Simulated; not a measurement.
# Nb2NOS MXene monolayer in a perpendicular field, part 2 of 4

Aim: how the Nb2NOS MXene monolayer screens a field along its normal, and what the field does to its bands. A positive field points along +c.

Plane-wave DFT, PBE-D3(BJ), built-in PAW (the session's first sound run).

So far. Step 2 (Relaxation): The lattice constant a goes from 3.079 to 3.182 Å.

**3. Atoms held, field 0, start network**

A sawtooth potential applies the field, turning back in the middle of the vacuum. With the dipole correction the typed value is the field outside the slab. The induced dipole is small, so the SCF threshold is tight.

The cell differs from the one that the last finished run ended in (c 41.809 → 23.045 Å).

input.yaml

```yaml
crystal:
  lattice:
    - [3.1822196657, 0.0, 0.0]
    - [-1.5911098328, 2.7558830709, 0.0]
    - [0.0, 0.0, 23.0450666077]
  atoms:
    - { symbol: S, position: [0.3333333333, 0.6666666667, 0.3905391186] }
    - { symbol: Nb, position: [0.6666666667, 0.3333333333, 0.4616782243] }
    - { symbol: "N", position: [0.0, 0.0, 0.5153875851] }
    - { symbol: Nb, position: [0.3333333333, 0.6666666667, 0.5642088702] }
    - { symbol: O, position: [0.6666666667, 0.3333333333, 0.6094608814] }
kpoints:
  mp_grid: { grid: [18, 18, 1] }
  band_path:
    path: [[0, 0, 0], [0.5, 0, 0], [0.33333333, 0.33333333, 0], [0, 0, 0]]
    npoints: 16
hamiltonian:
  xc: pbe
  dispersion: d3bj
scf:
  occupations: { method: fermi_dirac, width: 0.02585 }
  convergence: { dr2_threshold: 1.0e-10 }
efield:
  axis: 3
  dipole_correction: true
  ramp_position: 0.97
  ramp_width: 0.06
  amplitude: 0
output:
  dos: { projected: true, e_range: [-6, 5] }
  bader: true
  write_potential: true
  write_density: true
  volumetric_format: npy
  elf: true
```

Run with:

```console
$ dft run input.yaml --threads 4 --pin off --max-ram 6144MiB --backend cpu --events-out ev --progress --plain --runs-dir out
```

Numbers of over 12 decimals in the logs are rounded to 6 here.

Output:

```text
[...]
Crystal: 5 atoms, lattice volume = 202.101 Å³
Basis set: ecut = 420 eV, 3965 PW (Γ)
Bands: 27, of which v1, the nominal top of the filled ones, is band 22 counted from 1 (21 counted from 0)
Symmetry: 6 space group operations
[...]
k-points: 37 of 324 (time reversal used)
[...]
SCF iter   1: F=—  HF=-10964.340487 eV  |F-HF|=—  |Δ(HF+E_count)|=         —  Δρ=4.64e-3  dr2=9.46e-2  ethr=1.77e-3  p=0.018 e·Å  D=1.65e-2 V/Å  ΔV_dip=-0.38 eV  dr2_dipole=2.20e-2  V_vac-E_F(+/−)=5.22/5.60 eV  ⟨swp⟩=10.2  Hψ=6197  notcnv=0
efield: sawtooth ramp at fractional position 0.9700 (set: `efield.ramp_position`, or a place that a band, a saddle search or an elastic batch's reference lends), width 0.0600; the density the first Hamiltonian is built on has a dipole p = 0.018 e·Å; the dipole correction subtracts the counter field D = 1.65e-2 V/Å, which shifts the + side's vacuum level by -0.38 eV against the − side's; the planar-averaged density in the ramp window peaks in size at 1.0e-5 e/Å³
[...]
SCF iter   2: F=—  HF=-10964.355388 eV  |F-HF|=—  |Δ(HF+E_count)|=   1.49e-2  Δρ=6.06e-3  dr2=2.81e-1  ethr=2.20e-4  p=-0.023 e·Å  D=-2.02e-2 V/Å  ΔV_dip=0.47 eV  dr2_dipole=6.68e-2  V_vac-E_F(+/−)=5.70/5.23 eV  ⟨swp⟩=2.8  Hψ=2038  notcnv=0  defer=26  recentre
[...]
SCF iter  11: F=-10964.334298 eV  HF=-10964.334298 eV  |F-HF|=4.73e-11  |Δ(HF+E_count)|=  1.84e-10  Δρ=1.18e-7  dr2=2.12e-11  ethr=1.00e-12  p=-0.003 e·Å  D=-2.48e-3 V/Å  ΔV_dip=0.06 eV  dr2_dipole=2.05e-13  V_vac-E_F(+/−)=5.48/5.42 eV  ⟨swp⟩=7.8  Hψ=2823  notcnv=0
SCF 1 converged in 11 iterations: F = -10964.334298 eV  dr2 = 2.12e-11
[...]
NSCF: frozen V_eff on 49 k-points
efield: sawtooth ramp at fractional position 0.9700 (kept from the solve that this one continues, or follows in the run), width 0.0600; the density the first Hamiltonian is built on has a dipole p = -0.003 e·Å; the dipole correction subtracts the counter field D = -2.48e-3 V/Å, which shifts the + side's vacuum level by +0.06 eV against the − side's; the planar-averaged density in the ramp window peaks in size at 1.3e-6 e/Å³
[...]
SCF converged after 11 iterations
Free energy (F): -10964.334298 eV
[...]
Internal energy: -10964.332304 eV  (E = F + TS)
E sigma→0 (E₀):  -10964.333301 eV
Entropy (-TS):   -0.001994 eV (-0.399 meV/atom)
Fermi energy:    1.023507 eV
Dipole field:    D = -0.002477 V/Å  (p = -0.002767 e·Å, saw-weighted, corrected)
Work function:   Φ+ = 5.4783 eV   Φ− = 5.4213 eV
Levels:          The Fermi level and band energies are counted from a zero that moves with the ramp; work functions are not
[...]
--- Band table (eV; the first three rows and the last of 37) ---
  k-point 0: bands = [... 18 lower, -0.3744, -0.3744, -0.0273, -0.0273, 0.4740, 2.0983, 2.0983, 2.3475, ... 1 higher]
  k-point 1: bands = [... 18 lower, -0.6888, -0.5768, 0.0670, 0.2263, 0.5889, 2.0182, 2.1243, 2.4998, ... 1 higher]
  k-point 2: bands = [... 18 lower, -1.0275, -0.7942, -0.0976, 0.5722, 0.8895, 1.9962, 2.2404, 2.7284, ... 1 higher]
  k-point 36: bands = [... 18 lower, -2.8804, -2.4760, 0.6722, 1.2397, 1.6314, 2.8419, 3.2910, 3.5321, ... 1 higher]
--- Bader charges: 5 sites ---
  site symbol  charge [e]  shift [e]
     0      S     -0.8145     0.0009
     1     Nb      1.6390     0.0014
     2      N     -1.7527     0.0008
     3     Nb      2.1065     0.0001
     4      O     -1.1783     0.0001
  estimated error of the sums over rays = 7.0e-4 e
```

Run time: 7.7 s. Hardware: 4 threads of AMD EPYC 9R45 (Zen 5), shared host; peak memory 0.68 GiB.

In the SCF lines HF is the Harris–Foulkes energy and dr2 the Hartree energy of the density residual, in eV; the loop may stop once dr2 is under the threshold and the program's other checks hold. Hψ counts applications of the Hamiltonian.

This step gave:

- energy at zero smearing: -10964.3333 eV
- work function, upper face: 5.478 eV
- work function, lower face: 5.421 eV
- dipole along the normal: -0.002767 e·Å
- step between the vacuum levels: 0.05705 eV

Running mean over a fixed 2.7 Å (it still follows the layers) of the planar mean; the ramp of the sawtooth is left out. The electron's electrostatic potential energy less the Fermi level by z:

| z (Å) | electron's electrostatic potential energy less the Fermi level (eV) |
| --- | --- |
| 3.5 | 5.42 |
| 4.0 | 5.42 |
| 4.5 | 5.42 |
| 5.0 | 5.42 |
| 5.5 | 5.41 |
| 6.0 | 5.39 |
| 6.5 | 5.26 |
| 7.0 | 4.61 |
| 7.5 | 2.69 |
| 8.0 | 0.263 |
| 8.5 | -1.91 |
| 9.0 | -5.10 |
| 9.5 | -9.38 |
| 10.0 | -11.6 |
| 10.5 | -12.1 |
| 11.0 | -12.9 |
| 11.5 | -14.5 |
| 12.0 | -14.9 |
| 12.5 | -14.1 |
| 13.0 | -13.3 |
| 13.5 | -11.1 |
| 14.0 | -7.77 |
| 14.5 | -3.17 |
| 15.0 | 0.905 |
| 15.5 | 3.71 |
| 16.0 | 5.17 |
| 16.5 | 5.43 |
| 17.0 | 5.47 |
| 17.5 | 5.48 |
| 18.0 | 5.48 |
| 18.5 | 5.48 |
| 19.0 | 5.48 |
| 19.5 | 5.48 |
| 20.0 | 5.48 |

The density of states has structure finer than the step of the table below, so its rows give means over 0.25 eV, whole bins alone (the curve runs from -6 to 1.99 eV). Peaks (eV: height): -5.780: 6.84, -5.590: 9.43, -4.620: 13.9, -4.240: 8.06, -3.880: 6.46, 1.170: 6.91, 1.440: 7.08.

Density of states against energy, zero at the Fermi level; means over each step:

| energy (eV) | density of states (states/eV a cell) |
| --- | --- |
| -5.75 | 2.88 |
| -5.50 | 4.55 |
| -5.25 | 0.862 |
| -5.00 | 4.36 |
| -4.75 | 4.51 |
| -4.50 | 5.76 |
| -4.25 | 5.28 |
| -4.00 | 2.52 |
| -3.75 | 2.02 |
| -3.50 | 1.65 |
| -3.25 | 2.34 |
| -3.00 | 3.13 |
| -2.75 | 1.75 |
| -2.50 | 2.01 |
| -2.25 | 2.18 |
| -2.00 | 2.29 |
| -1.75 | 1.78 |
| -1.50 | 1.60 |
| -1.25 | 2.02 |
| -1.00 | 1.52 |
| -0.75 | 1.01 |
| -0.50 | 1.88 |
| -0.25 | 1.40 |
| 0.00 | 1.43 |
| 0.25 | 1.52 |
| 0.50 | 1.43 |
| 0.75 | 2.12 |
| 1.00 | 3.99 |
| 1.25 | 5.42 |
| 1.50 | 4.12 |
| 1.75 | 2.97 |

Projected DOS per atom over height of the atomic layer and energy from the Fermi level. Layers: S Nb N Nb O from below.

Ten even steps from '0' (0.04 states/eV) to '9' (3.14 states/eV), each cell a mean:
```
02030
03170
04180
01030
01020
01010
01010
00010
11010
11010
21000
32000
31000
41000
31001
21000
21003
22118
22129
42001
01123
00011
```
Columns: height of the atomic layer (Å) from 9 to 14.0 (not evenly spaced); rows upwards: energy from the Fermi level (eV) from -5.96 to 1.96.

The electronic bands at the labelled points (eV, zero at the Fermi level):

| point | band 18 | band 19 | band 20 | band 21 | band 22 | band 23 | band 24 | band 25 |
| --- | --- | --- | --- | --- | --- | --- | --- | --- |
| Γ | -3.05 | -1.40 | -1.40 | -1.05 | -1.05 | -0.55 | 1.07 | 1.07 |
| halfway | -3.94 | -2.79 | -2.00 | -1.77 | 0.22 | 0.54 | 1.10 | 2.01 |
| M | -4.44 | -3.04 | -2.19 | -2.04 | 0.84 | 1.36 | 1.46 | 2.51 |
| halfway | -4.20 | -3.67 | -2.90 | -1.21 | 0.78 | 1.00 | 1.59 | 2.44 |
| K | -4.34 | -3.90 | -3.50 | -0.35 | 0.22 | 0.61 | 1.82 | 2.27 |
| halfway | -3.81 | -3.23 | -2.40 | -0.94 | -0.65 | 1.24 | 1.54 | 1.80 |
| Γ | -3.05 | -1.40 | -1.40 | -1.05 | -1.05 | -0.55 | 1.07 | 1.07 |

Electrostatic potential energy in the ca plane at fractional y = 0.333, with atoms of Nb and O within 0.2 Å of it. With pseudopotentials it is smooth inside the atoms' cores, unlike the true potential.

Values in eV, 5 rows by 16 columns, each cell a mean:
```
  6   6   6   6   6   4  -6 -38 -14  -2  -9  -5   6   7   6   6
  6   6   6   6   6   5 -13 -48 -25   0 -24 -25   6   7   6   6
  6   6   6   6   6   4  -6 -37 -14  -2 -10  -6   6   7   6   6
  6   6   6   6   6  -1  -2  -5  -2 -10  -9   3   6   6   6   6
  6   6   6   6   6  -1  -2  -4  -2 -10  -9   3   6   6   6   6
```
Columns run along c (16.0 Å, from fractional 0.14 to 0.84 of the cell; values clipped at the 3rd and 97th percentile), rows up along a (3.2 Å). Atoms in or near the plane, at fractional coordinates: Nb at (0.46, 0.67), O at (0.61, 0.67).

ELF in the ca plane at fractional y = 0.333, with atoms of Nb and O within 0.2 Å of it. It is the smooth field of the valence electrons, not physical close to the nuclei.

Ten even steps from '0' (0.00) to '9' (0.83), each cell a mean:
```
00000000000000001245642576323211489863100000
00000000000000000011225878732214888996200000
00000000000000000001116835842125965996310000
00000000000000000012324888722213899985200000
00000000000000001356653465223211378753100000
00000000000000024789985211355323212210000000
00000000000000025899997422565334310000000000
00000000000000014688985222255322123320000000
```
Columns run along c (16.0 Å, from fractional 0.08 to 0.77 of the cell), rows up along a (3.2 Å). Atoms in or near the plane, at fractional coordinates: Nb at (0.46, 0.67), O at (0.61, 0.67).

Valence density in the ca plane at fractional y = 0.333, with atoms of Nb and O within 0.2 Å of it. It is the smooth field of the valence electrons, not physical close to the nuclei.

Ten steps, logarithmic in the rise over the least value, from '0' (0.0 e/Å³) to '9' (6.5 e/Å³), each cell a mean:
```
00000001233346765433344554200000000000000000
00000000122368997432347886310000000000000000
00000000112369998532347997410000000000000000
00000000123368987432346886310000000000000000
00000001233445664433344553100000000000000000
00000012344443334444554321000000000000000000
00000012344443334455554211000000000000000000
00000002344443334444444321000000000000000000
```
Columns run along c (16.0 Å, from fractional 0.24 to 0.93 of the cell), rows up along a (3.2 Å). Atoms in or near the plane, at fractional coordinates: Nb at (0.46, 0.67), O at (0.61, 0.67).

The work function of the upper face is 5.48 eV.

**4. Single point, field 0.1 V/Å**

Edit input.yaml of step 3 so:

```diff
@@ -25,8 +25,6 @@
   dipole_correction: true
-  ramp_position: 0.97
-  ramp_width: 0.06
-  amplitude: 0
+  ramp_position: 0.9288
+  ramp_width: 0.1254
+  amplitude: 0.1
 output:
-  dos: { projected: true, e_range: [-6, 5] }
-  bader: true
   write_potential: true
@@ -34,2 +32 @@
   volumetric_format: npy
-  elf: true
```

Output:

```text
[...]
Crystal: 5 atoms, lattice volume = 202.101 Å³
Basis set: ecut = 420 eV, 3965 PW (Γ)
Bands: 27, of which v1, the nominal top of the filled ones, is band 22 counted from 1 (21 counted from 0)
Symmetry: 6 space group operations
[...]
k-points: 37 of 324 (time reversal used)
[...]
k-point 0: bands = [... 18 lower, -0.3775, -0.3775, -0.0325, -0.0325, 0.4675, 2.0956, 2.0956, 2.3450, ... 1 higher]
  k-point 1: bands = [... 18 lower, -0.6941, -0.5814, 0.0623, 0.2224, 0.5838, 2.0143, 2.1216, 2.4984, ... 1 higher]
  k-point 2: bands = [... 18 lower, -1.0353, -0.8000, -0.1026, 0.5691, 0.8859, 1.9912, 2.2377, 2.7281, ... 1 higher]
  k-point 36: bands = [... 18 lower, -2.8921, -2.4902, 0.6694, 1.2367, 1.6306, 2.8388, 3.2853, 3.5300, ... 1 higher]
[key lines of the parts left out:]
SCF converged after 15 iterations
Free energy (F): -10964.335603 eV
Fermi energy:    1.020723 eV
Dipole field:    D = 0.025852 V/Å  (p = 0.028874 e·Å, saw-weighted, corrected)
```

Elapsed: 3.4 s, on 4 threads; peak memory 0.65 GiB.

The dipole is 0.0289 e·Å, 0.0316 e·Å from its value without field.

**5. Atoms held, field -0.1 V/Å**

Edit input.yaml of step 4 so:

```diff
@@ -27,3 +27,3 @@
   ramp_width: 0.1254
-  amplitude: 0.1
+  amplitude: -0.1
 output:
```

Output:

```text
[...]
Crystal: 5 atoms, lattice volume = 202.101 Å³
Basis set: ecut = 420 eV, 3965 PW (Γ)
Bands: 27, of which v1, the nominal top of the filled ones, is band 22 counted from 1 (21 counted from 0)
Symmetry: 6 space group operations
[...]
k-points: 37 of 324 (time reversal used)
[...]
k-point 0: bands = [... 18 lower, -0.3710, -0.3710, -0.0216, -0.0216, 0.4808, 2.1014, 2.1014, 2.3503, ... 1 higher]
  k-point 1: bands = [... 18 lower, -0.6831, -0.5718, 0.0722, 0.2306, 0.5943, 2.0225, 2.1274, 2.5015, ... 1 higher]
  k-point 2: bands = [... 18 lower, -1.0194, -0.7879, -0.0921, 0.5757, 0.8936, 2.0015, 2.2435, 2.7291, ... 1 higher]
  k-point 36: bands = [... 18 lower, -2.8684, -2.4613, 0.6754, 1.2431, 1.6326, 2.8453, 3.2970, 3.5346, ... 1 higher]
[key lines of the parts left out:]
SCF converged after 15 iterations
Free energy (F): -10964.336156 eV
Fermi energy:    1.026668 eV
Dipole field:    D = -0.030790 V/Å  (p = -0.034389 e·Å, saw-weighted, corrected)
```

The job ended after 3.4 s (4 threads; peak memory 0.64 GiB).

The dipole is -0.0344 e·Å, -0.0316 e·Å from its value without field.

**6. Single point, field 0.2 V/Å**

Edit input.yaml of step 5 so:

```diff
@@ -27,3 +27,3 @@
   ramp_width: 0.1254
-  amplitude: -0.1
+  amplitude: 0.2
 output:
```

Output:

```text
[...]
Crystal: 5 atoms, lattice volume = 202.101 Å³
Basis set: ecut = 420 eV, 3965 PW (Γ)
Bands: 27, of which v1, the nominal top of the filled ones, is band 22 counted from 1 (21 counted from 0)
Symmetry: 6 space group operations
[...]
k-points: 37 of 324 (time reversal used)
[...]
k-point 0: bands = [... 18 lower, -0.3818, -0.3818, -0.0388, -0.0388, 0.4600, 2.0918, 2.0918, 2.3414, ... 1 higher]
  k-point 1: bands = [... 18 lower, -0.7006, -0.5871, 0.0564, 0.2174, 0.5776, 2.0093, 2.1178, 2.4960, ... 1 higher]
  k-point 2: bands = [... 18 lower, -1.0443, -0.8069, -0.1088, 0.5649, 0.8811, 1.9851, 2.2340, 2.7266, ... 1 higher]
  k-point 36: bands = [... 18 lower, -2.9047, -2.5055, 0.6655, 1.2326, 1.6287, 2.8348, 3.2786, 3.5269, ... 1 higher]
[key lines of the parts left out:]
SCF converged after 15 iterations
Free energy (F): -10964.340073 eV
Fermi energy:    1.016843 eV
Dipole field:    D = 0.054201 V/Å  (p = 0.060537 e·Å, saw-weighted, corrected)
```

It took 3.4 s on 4 threads; peak memory 0.65 GiB; 13 s of CPU time.

The dipole is 0.0605 e·Å, 0.0633 e·Å from its value without field.

**7. Single point, field -0.2 V/Å**

Edit input.yaml of step 6 so:

```diff
@@ -27,3 +27,3 @@
   ramp_width: 0.1254
-  amplitude: 0.2
+  amplitude: -0.2
 output:
```

Output:

```text
[...]
Crystal: 5 atoms, lattice volume = 202.101 Å³
Basis set: ecut = 420 eV, 3965 PW (Γ)
Bands: 27, of which v1, the nominal top of the filled ones, is band 22 counted from 1 (21 counted from 0)
Symmetry: 6 space group operations
[...]
k-points: 37 of 324 (time reversal used)
[...]
k-point 0: bands = [... 18 lower, -0.3686, -0.3686, -0.0170, -0.0170, 0.4865, 2.1034, 2.1034, 2.3520, ... 1 higher]
  k-point 1: bands = [... 18 lower, -0.6784, -0.5679, 0.0764, 0.2339, 0.5987, 2.0257, 2.1295, 2.5020, ... 1 higher]
  k-point 2: bands = [... 18 lower, -1.0123, -0.7828, -0.0876, 0.5781, 0.8965, 2.0058, 2.2455, 2.7287, ... 1 higher]
  k-point 36: bands = [... 18 lower, -2.8574, -2.4478, 0.6775, 1.2455, 1.6327, 2.8477, 3.3020, 3.5360, ... 1 higher]
[key lines of the parts left out:]
SCF converged after 15 iterations
Free energy (F): -10964.341175 eV
Fermi energy:    1.028755 eV
Dipole field:    D = -0.059086 V/Å  (p = -0.065992 e·Å, saw-weighted, corrected)
```

Wall time 3.4 s (4 threads); peak memory 0.65 GiB; 13 s of CPU time.

The dipole is -0.0660 e·Å, -0.0632 e·Å from its value without field.

**8. Single point, field 0.35 V/Å**

Edit input.yaml of step 7 so:

```diff
@@ -25,6 +25,8 @@
   dipole_correction: true
-  ramp_position: 0.9288
-  ramp_width: 0.1254
-  amplitude: -0.2
+  ramp_position: 0.9034
+  ramp_width: 0.1762
+  amplitude: 0.35
 output:
+  dos: { projected: true, e_range: [-6, 5] }
+  bader: true
   write_potential: true
@@ -32 +34,2 @@
   volumetric_format: npy
+  elf: true
```

Output:

```text
[...]
Crystal: 5 atoms, lattice volume = 202.101 Å³
Basis set: ecut = 420 eV, 3965 PW (Γ)
Bands: 27, of which v1, the nominal top of the filled ones, is band 22 counted from 1 (21 counted from 0)
Symmetry: 6 space group operations
[...]
k-points: 37 of 324 (time reversal used)
[...]
k-point 36: bands = [... 18 lower, -2.9248, -2.5296, 0.6585, 1.2252, 1.6248, 2.8275, 3.2674, 3.5211, ... 1 higher]
--- Bader charges: 5 sites ---
  site symbol  charge [e]  shift [e]
     0      S     -0.8293     0.0009
     1     Nb      1.6364     0.0015
     2      N     -1.7529     0.0008
     3     Nb      2.1131     0.0001
     4      O     -1.1673     0.0001
  estimated error of the sums over rays = 6.3e-4 e
[key lines of the parts left out:]
SCF converged after 15 iterations
Free energy (F): -10964.352720 eV
Fermi energy:    1.009845 eV
Dipole field:    D = 0.096776 V/Å  (p = 0.108087 e·Å, saw-weighted, corrected)
```

Run time: 8.3 s. Hardware: 4 threads; peak memory 0.63 GiB; 32 s of CPU time.

The dipole is 0.108 e·Å, 0.111 e·Å from its value without field.

**9. Response, atoms held**

This step: plane-wave DFT, PBE-D3(BJ), built-in PAW; response to a field along the normal, atoms held.

The dipoles give the slope, and the difference of two potentials shows where the field is screened.

This step gave:

- equivalent conductor thickness p/(ε₀AE): 6.527 Å
- distance between the outer atoms: 5.045 Å

Dipole of the cell against applied field:

| applied field (V/Å) | dipole of the cell (e·Å) |
| --- | --- |
| -0.200 | -0.0660 |
| -0.100 | -0.0344 |
| 0.000 | -0.00277 |
| 0.100 | 0.0289 |
| 0.200 | 0.0605 |
| 0.350 | 0.108 |

Local field over the applied field, running mean. From the potentials at -0.1 and 0.1 V/Å; running mean over 2.5 Å. The local field over applied field by z:

| z (Å) | local field over applied field |
| --- | --- |
| 4.5 | 0.999 |
| 5.0 | 0.997 |
| 5.5 | 0.991 |
| 6.0 | 0.974 |
| 6.5 | 0.928 |
| 7.0 | 0.827 |
| 7.5 | 0.672 |
| 8.0 | 0.494 |
| 8.5 | 0.314 |
| 9.0 | 0.166 |
| 9.5 | 0.0770 |
| 10.0 | 0.0366 |
| 10.5 | 0.0188 |
| 11.0 | 0.0174 |
| 11.5 | 0.0188 |
| 12.0 | 0.0197 |
| 12.5 | 0.0352 |
| 13.0 | 0.0811 |
| 13.5 | 0.168 |
| 14.0 | 0.306 |
| 14.5 | 0.475 |
| 15.0 | 0.651 |
| 15.5 | 0.805 |
| 16.0 | 0.917 |
| 16.5 | 0.972 |
| 17.0 | 0.992 |
| 17.5 | 0.998 |
| 18.0 | 0.999 |
| 18.5 | 1.000 |
| 19.0 | 1.000 |

Electrons, planar mean, per unit field. The induced electron density by z:

z (Å), induced electron density (e/Å³ per V/Å) and a bar from the least value:
```
      4.5    0.00000 ##############
      5.0    0.00001 ##############
      5.5    0.00004 ##############
      6.0    0.00012 ###############
      6.5    0.00035 ################
      7.0    0.00096 ##################
      7.5    0.00229 ########################
      8.0    0.00369 ##############################
      8.5    0.00226 ########################
      9.0    0.00095 ##################
      9.5    0.00046 ################
     10.0   -0.00077 ###########
     10.5    0.00050 ################
     11.0    0.00019 ###############
     11.5    0.00017 ###############
     12.0   -0.00030 #############
     12.5   -0.00030 #############
     13.0   -0.00031 #############
     13.5   -0.00059 ############
     14.0   -0.00190 ######
     14.5   -0.00328 
     15.0   -0.00282 ##
     15.5   -0.00116 #########
     16.0   -0.00038 ############
     16.5   -0.00012 ##############
     17.0   -0.00003 ##############
     17.5   -0.00001 ##############
     18.0    0.00000 ##############
     18.5    0.00000 ##############
     19.0    0.00000 ##############
```

By hand: between -0.1 and 0.1 V/Å the dipole changes by 0.06326 e·Å, a slope of 0.3163 e·Å²/V. A perfect conductor of thickness t has p = ε₀AEt, so t = 180.95 × 0.3163 / 8.770 = 6.53 Å (e/ε₀ = 180.95 V·Å, A in Å²).

The induced dipole is that of a conductor 6.53 Å thick.

(Part 2 of 4 ends here.)

[Logs are printed without paths, hosts, clocks, repeated set-up lines and the standing remarks that a program may print on its own settings, such as how far it seeks lower states.]

[Hosts, paths, dates, database ids (printed as entryN), source tags and the programs' standing remarks are cut or masked in the printed files.]

[Maps of the electrostatic potential energy from the program leave out the sawtooth potential of an applied field or a dipole correction, so their vacuum need not be flat; planar profiles and work functions include it.]

[The density of states shown here was stored with 400 of the rows of the run's finer table, so its peaks can read low, often by over a quarter, or be missed, and its means over a window can be off by a tenth or more.]
